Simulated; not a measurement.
# λ, α²F and ρ(T) of CaZnCu in the AlB2 type

How good a conductor is CaZnCu in the AlB2 type when only phonons scatter, and how much computing does the answer need?

Method: DFT PBE, scalar-relativistic, plane waves, PAW; PAW set soft_1.

This is a report of a sequence of runs, with most program output left out.

The structure was built from a prototype and need not be the compound's stable phase.

## Step 1: The starting structure

The structure is hexagonal, space group P-6m2 (No. 187). Conventional cell: a = 4.260 Å, b = 4.260 Å, c = 4.473 Å, α = 90.00°, β = 90.00°, γ = 120.00°. Ca has 6 Cu at 3.32 Å and 6 Zn at 3.32 Å nearest. Zn has 3 Cu at 2.46 Å and 6 Ca at 3.32 Å nearest. Nearest to Cu lie 3 Zn at 2.46 Å and 6 Ca at 3.32 Å. Farther neighbours are not listed.

As a file:

```cif
data_structure
_symmetry_space_group_name_H-M 'P-6m2'
_symmetry_Int_Tables_number 187
_cell_length_a 4.2605
_cell_length_b 4.2605
_cell_length_c 4.4735
_cell_angle_alpha 90.000
_cell_angle_beta 90.000
_cell_angle_gamma 120.000
_cell_volume 70.32
loop_
_atom_site_label
_atom_site_type_symbol
_atom_site_symmetry_multiplicity
_atom_site_Wyckoff_symbol
_atom_site_fract_x
_atom_site_fract_y
_atom_site_fract_z
_atom_site_occupancy
Ca1 Ca 1 a 0.00000 0.00000 0.00000 1
Zn1 Zn 1 d 0.33333 0.66667 0.50000 1
Cu1 Cu 1 f 0.66667 0.33333 0.50000 1
```

## Step 2: Relaxing cell and atoms

Lattice constant and positions set the bands and the force constants, so the cell is relaxed first.

input.yaml reads:

```yaml
crystal:
  lattice:
    - [4.26048, 0.0, 0.0]
    - [-2.13024, 3.68968, 0.0]
    - [0.0, 0.0, 4.4735]
  atoms:
    - { symbol: Ca, position: [0.0, 0.0, 0.0] }
    - { symbol: Zn, position: [0.33333333, 0.66666667, 0.5] }
    - { symbol: Cu, position: [0.66666667, 0.33333333, 0.5] }
kpoints:
  mp_grid: { grid: [9, 9, 8] }
hamiltonian:
  xc: pbe
  pseudopotentials: { kind: paw, paw: { folder: soft_1 } }
scf:
  occupations: { method: gaussian, width: 0.1 }
output:
  forces: true
  stress: true
  eigenvalues: true
relax:
  adjacent_minimum: "off"
  f_tol: 0.005
  max_steps: 80
  cell: { stress_tol: 0.05 }
```

On the command line:

```sh
dft run input.yaml --threads 4 --pin off --max-ram 12288MiB --backend cpu --events-out ev --progress --plain --runs-dir out
```

It took 39 s on 4 threads of Arm Neoverse V1, shared host; peak memory 0.49 GiB; 2.4 min of CPU time.

The steps of the relaxation:

```tsv
step	energy less that of the first step (eV)	largest force component (eV/Å)	pressure (GPa)	volume (Å³)
1	0.0000	0.0000	-2.70	70.32
2	-0.0827	0.0000	-0.98	66.45
3	-0.1101	0.0000	0.73	63.26
4	-0.1129	0.0000	0.40	63.52
5	-0.1149	0.0000	0.06	63.64
6	-0.1155	0.0000	-0.01	63.54
7	-0.1155	0.0000	-0.01	63.34
8	-0.1156	0.0000	0.00	63.44
9*	-0.1141	0.0000	-0.01	63.44
```

Relaxation steps marked * repeat the geometry before them on a plane-wave basis chosen anew for their cell, so energy and pressure can jump there. Relaxation step 7 was tried and not accepted.

The run keeps the 12 symmetry operations that it works with, so distortions that break them were not tested.

```tsv
cell as run	before	after	change
a (Å)	4.260	4.326	+1.5 %
b (Å)	4.260	4.326	+1.5 %
c (Å)	4.473	3.914	-12.5 %
volume (Å³/atom)	23.44	21.15	-9.8 %
```

Final coordinates:

```xyz
3
Lattice="4.3260 0.0000 0.0000 -2.1630 3.7464 0.0000 0.0000 0.0000 3.9142" Properties=species:S:1:pos:R:3 pbc="T T T"
Ca    0.0000    0.0000    0.0000
Zn    0.0000    2.4976    1.9571
Cu    2.1630    1.2488    1.9571
```

Numbers from this step:

```yaml
pressure: -0.01399 GPa
volume_per_atom: 21.15 Å³/atom
metallic_on_mesh: yes
gap_on_the_k_mesh: 0 eV
```

The largest force is now zero by symmetry and the largest stress component 0.027 GPa.

## Step 3: Relaxation

The cell moved far, so the relaxation is started again from the new cell to confirm it.

input.yaml, the sections that differ from step 2:

```yaml
crystal:
  lattice:
    - [4.3259677667, 0.0, 0.0]
    - [-2.1629838834, 3.7463979819, 0.0]
    - [0.0, 0.0, 3.9141524384]
  atoms:
    - { symbol: Ca, position: [0.0, 0.0, 0.0] }
    - { symbol: Zn, position: [0.3333333333, 0.6666666667, 0.5] }
    - { symbol: Cu, position: [0.6666666667, 0.3333333333, 0.5] }
# kpoints, hamiltonian, scf, output, relax: as in step 2
```

It took 9.2 s on 4 threads; peak memory 0.47 GiB.

Little changed from the start: no atom moved by 0.005 Å and no cell edge by 0.1 %.

Numbers from this step:

- pressure: -0.01398 GPa

The largest force is now zero by symmetry and the largest stress component 0.027 GPa.

## Step 4: Relaxing tightly for phonons

No force is left; the cell is relaxed once more with another smearing and tight thresholds.

Edit input.yaml of step 3 so:

```diff
@@ -15,3 +15,3 @@
 scf:
-  occupations: { method: gaussian, width: 0.1 }
+  occupations: { method: methfessel_paxton, width: 0.2 }
 output:
@@ -22,4 +22,4 @@
   adjacent_minimum: "off"
-  f_tol: 0.005
-  max_steps: 80
-  cell: { stress_tol: 0.05 }
+  f_tol: 0.001
+  max_steps: 60
+  cell: { stress_tol: 0.01 }
```

The job ended after 16 s (4 threads; peak memory 0.47 GiB; 59 s of CPU time).

The steps of the relaxation:

```tsv
step	energy less that of the first step (eV)	largest force component (eV/Å)	pressure (GPa)	volume (Å³)
1	0.0000	0.0000	-0.02	63.44
2	0.0000	0.0000	-0.02	63.45
3	-0.0001	0.0000	0.00	63.49
4	-0.0001	0.0000	0.00	63.49
```

The log counts 1 steps on a newly chosen plane-wave basis, not all of them marked here; energy and pressure can jump at such steps.

```tsv
conventional cell, symmetrised	before	after	change
a (Å)	4.326	4.319	-0.2 %
b (Å)	4.326	4.319	-0.2 %
c (Å)	3.914	3.930	+0.4 %
volume (Å³/atom)	21.15	21.16	+0.1 %
```

The relaxed structure:

```xyz
3
Lattice="4.3191 0.0000 0.0000 -2.1596 3.7405 0.0000 0.0000 0.0000 3.9301" Properties=species:S:1:pos:R:3 pbc="T T T"
Ca    0.0000    0.0000    0.0000
Zn    0.0000    2.4936    1.9650
Cu    2.1596    1.2468    1.9650
```

This step gave:

```
pressure        : 0.004283 GPa
volume per atom : 21.16 Å³/atom
```

The largest force is now zero by symmetry and the largest stress component 0.0055 GPa, small enough for phonons.

## Step 5: Phonons: q 2×2×2, k 4×4×4

Before any scattering is computed, the phonons show whether the structure is a minimum.

input.yaml reads:

```yaml
crystal:
  lattice:
    - [4.3191016408, 0.0, 0.0]
    - [-2.1595508204, 3.7404517424, 0.0]
    - [0.0, 0.0, 3.9300603406]
  atoms:
    - { symbol: Ca, position: [0.0, 0.0, 0.0] }
    - { symbol: Zn, position: [0.3333333333, 0.6666666667, 0.5] }
    - { symbol: Cu, position: [0.6666666667, 0.3333333333, 0.5] }
kpoints:
  mp_grid: { grid: [4, 4, 4] }
hamiltonian:
  xc: pbe
  pseudopotentials: { kind: paw, paw: { folder: soft_1 } }
scf:
  occupations: { method: methfessel_paxton, width: 0.2 }
output:
  eigenvalues: true
phonons:
  method: dfpt
  qmesh: [2, 2, 2]
  temperatures: { t_max: 1000, t_step: 50 }
  qpath:
    path:
      - [[0.0, 0.0, 0.0], [0.5, 0.0, 0.0], [0.33333333, 0.33333333, 0.0], [0.0, 0.0, 0.0], [0.0, 0.0, 0.5], [0.5, 0.0, 0.5], [0.33333333, 0.33333333, 0.5], [0.0, 0.0, 0.5]]
      - [[0.5, 0.0, 0.5], [0.5, 0.0, 0.0]]
      - [[0.33333333, 0.33333333, 0.5], [0.33333333, 0.33333333, 0.0]]
    npoints: 10
```

It took 39 s on 4 threads; peak memory 0.57 GiB; 2.4 min of CPU time.

Numbers from this step:

* share of imaginary modes in the plain interpolation between solved wavevectors: 0.0229
* highest frequency, solved or plainly interpolated: 205.5 cm⁻¹

Solved on the 2×2×2 mesh alone; all other wavevectors are interpolated. Phonon branches along the path, in cm⁻¹:

```tsv
point	branch 1	branch 2	branch 3	branch 4	branch 5	branch 6	branch 7	branch 8	branch 9
Γ	0	0	0	109	155	155	165	182	182
halfway	49	52	87	99	140	141	158	181	190
M	74	81	86	121	122	148	150	162	195
halfway	74	83	87	114	126	147	152	167	191
K	73	86	89	109	126	145	158	172	185
halfway	55	59	96	98	135	139	156	182	190
Γ	0	0	0	109	155	155	165	182	182
halfway	44	51	51	98	148	148	174	180	180
A	51	79	79	85	137	137	177	177	185
halfway	-14	83	84	95	143	150	164	182	189
L	-48	81	88	121	140	148	160	187	193
halfway	-35	70	85	130	142	151	160	171	202
H	39	39	83	144	149	151	152	161	206
halfway	-21	80	83	101	145	152	164	175	194
A	51	79	79	85	137	137	177	177	185
jump to L	-48	81	88	121	140	148	160	187	193
halfway	41	80	85	122	134	142	155	180	192
M	74	81	86	121	122	148	150	162	195
jump to H	39	39	83	144	149	151	152	161	206
halfway	57	65	84	126	137	148	159	167	195
K	73	86	89	109	126	145	158	172	185
```

Lowest modes at the softest wavevector of the mesh. The modes at q = (0.500, 0.000, 0.500) (shares of kinetic energy by element, %) (negative means imaginary):

```tsv
mode	frequency (cm⁻¹)	Ca %	Zn %	Cu %
1	-48.3	13	41	46
2	81.3	2	46	52
3	87.7	0	47	53
4	121.2	15	66	19
5	140.4	25	4	71
6	148.3	100	0	0
```

Displacements in mode 1 (-48.3 cm⁻¹), the largest set to 1, in the home cell:
```
Ca1 -0.58 -0.33  0.00
Zn2  0.00  0.00 -0.94
Cu3  0.00  0.00 -1.00
```

Displacements in mode 2 (81.3 cm⁻¹), the largest set to 1, in the home cell:
```
Ca1  0.23  0.13  0.00
Zn2  0.00  0.00  0.92
Cu3  0.00  0.00 -1.00
```

Among the solved wavevectors the lowest mode, translations apart, is -48.3 cm⁻¹, imaginary.

## Step 6: Phonons: q 3×3×2, k 6×6×6

An imaginary mode on so few k-points may come from the sampling, so the phonons are repeated with another q and k mesh.

Edit input.yaml of step 5 so:

```diff
@@ -10,3 +10,3 @@
 kpoints:
-  mp_grid: { grid: [4, 4, 4] }
+  mp_grid: { grid: [6, 6, 6] }
 hamiltonian:
@@ -20,3 +20,3 @@
   method: dfpt
-  qmesh: [2, 2, 2]
+  qmesh: [3, 3, 2]
   temperatures: { t_max: 1000, t_step: 50 }
```

Elapsed: 2.5 min, on 4 threads; peak memory 0.74 GiB.

This step gave:

* zero point energy: 0.07156 eV/cell
* share of imaginary modes in the plain interpolation between solved wavevectors: 0
* highest frequency, solved or plainly interpolated: 209.7 cm⁻¹
* Debye temperature (second moment): 254 K

Solved on the 3×3×2 mesh alone; all other wavevectors are interpolated. Phonon branches along the path, in cm⁻¹:

```tsv
point	branch 1	branch 2	branch 3	branch 4	branch 5	branch 6	branch 7	branch 8	branch 9
Γ	0	0	0	116	150	150	168	190	190
halfway	46	48	92	107	141	143	160	184	193
M	81	84	94	122	122	153	154	169	197
halfway	85	86	99	114	125	152	155	174	195
K	88	90	103	110	123	152	158	181	191
halfway	53	56	103	106	138	141	159	183	193
Γ	0	0	0	116	150	150	168	190	190
halfway	48	48	64	109	143	143	188	191	191
A	73	73	79	101	134	134	192	192	210
halfway	51	81	93	94	141	154	171	188	193
L	30	85	87	122	139	143	161	186	189
halfway	39	78	87	131	142	143	159	170	203
H	55	63	87	143	143	148	154	157	209
halfway	47	82	90	100	142	156	168	181	197
A	73	73	79	101	134	134	192	192	210
jump to L	30	85	87	122	139	143	161	186	189
halfway	64	85	87	125	132	143	158	181	193
M	81	84	94	122	122	153	154	169	197
jump to H	55	63	87	143	143	148	154	157	209
halfway	75	78	88	121	136	153	158	170	200
K	88	90	103	110	123	152	158	181	191
```

Lowest modes at the softest wavevector of the mesh. Modes at q = (0.000, -0.333, 0.500), with each element's share of the kinetic energy:

```tsv
mode	frequency (cm⁻¹)	Ca %	Zn %	Cu %
1	40.1	18	40	42
2	84.1	0	47	53
3	89.5	2	44	54
4	104.5	11	48	41
5	143.0	100	0	0
6	158.2	35	18	46
```

Displacements in mode 1 (40.1 cm⁻¹), the largest set to 1, in the home cell (x, y, z of the real part, then of the imaginary part):
```
Ca1  0.00  0.74  0.00  0.00 -0.35  0.00
Zn2  0.00  0.00  0.96  0.00  0.00 -0.01
Cu3  0.00  0.00  0.96  0.00  0.00  0.27
```

Displacements in mode 2 (84.1 cm⁻¹), the largest set to 1, in the home cell:
```
Ca1 0.00 0.00 0.00
Zn2 0.92 0.00 0.00
Cu3 1.00 0.00 0.00
```

Among the solved wavevectors the lowest mode, translations apart, is 40.1 cm⁻¹, so these are real on this k mesh. This mesh lacks the wavevector at which the coarser one was unstable.

(Continued in part 2 of 2.)

[Logs are printed without paths, hosts, clocks, repeated set-up lines and the standing remarks that a program may print on its own settings, such as how far it seeks lower states.]

[Hosts, paths, dates, database ids (printed as entryN), source tags and the programs' standing remarks are cut or masked in the printed files.]
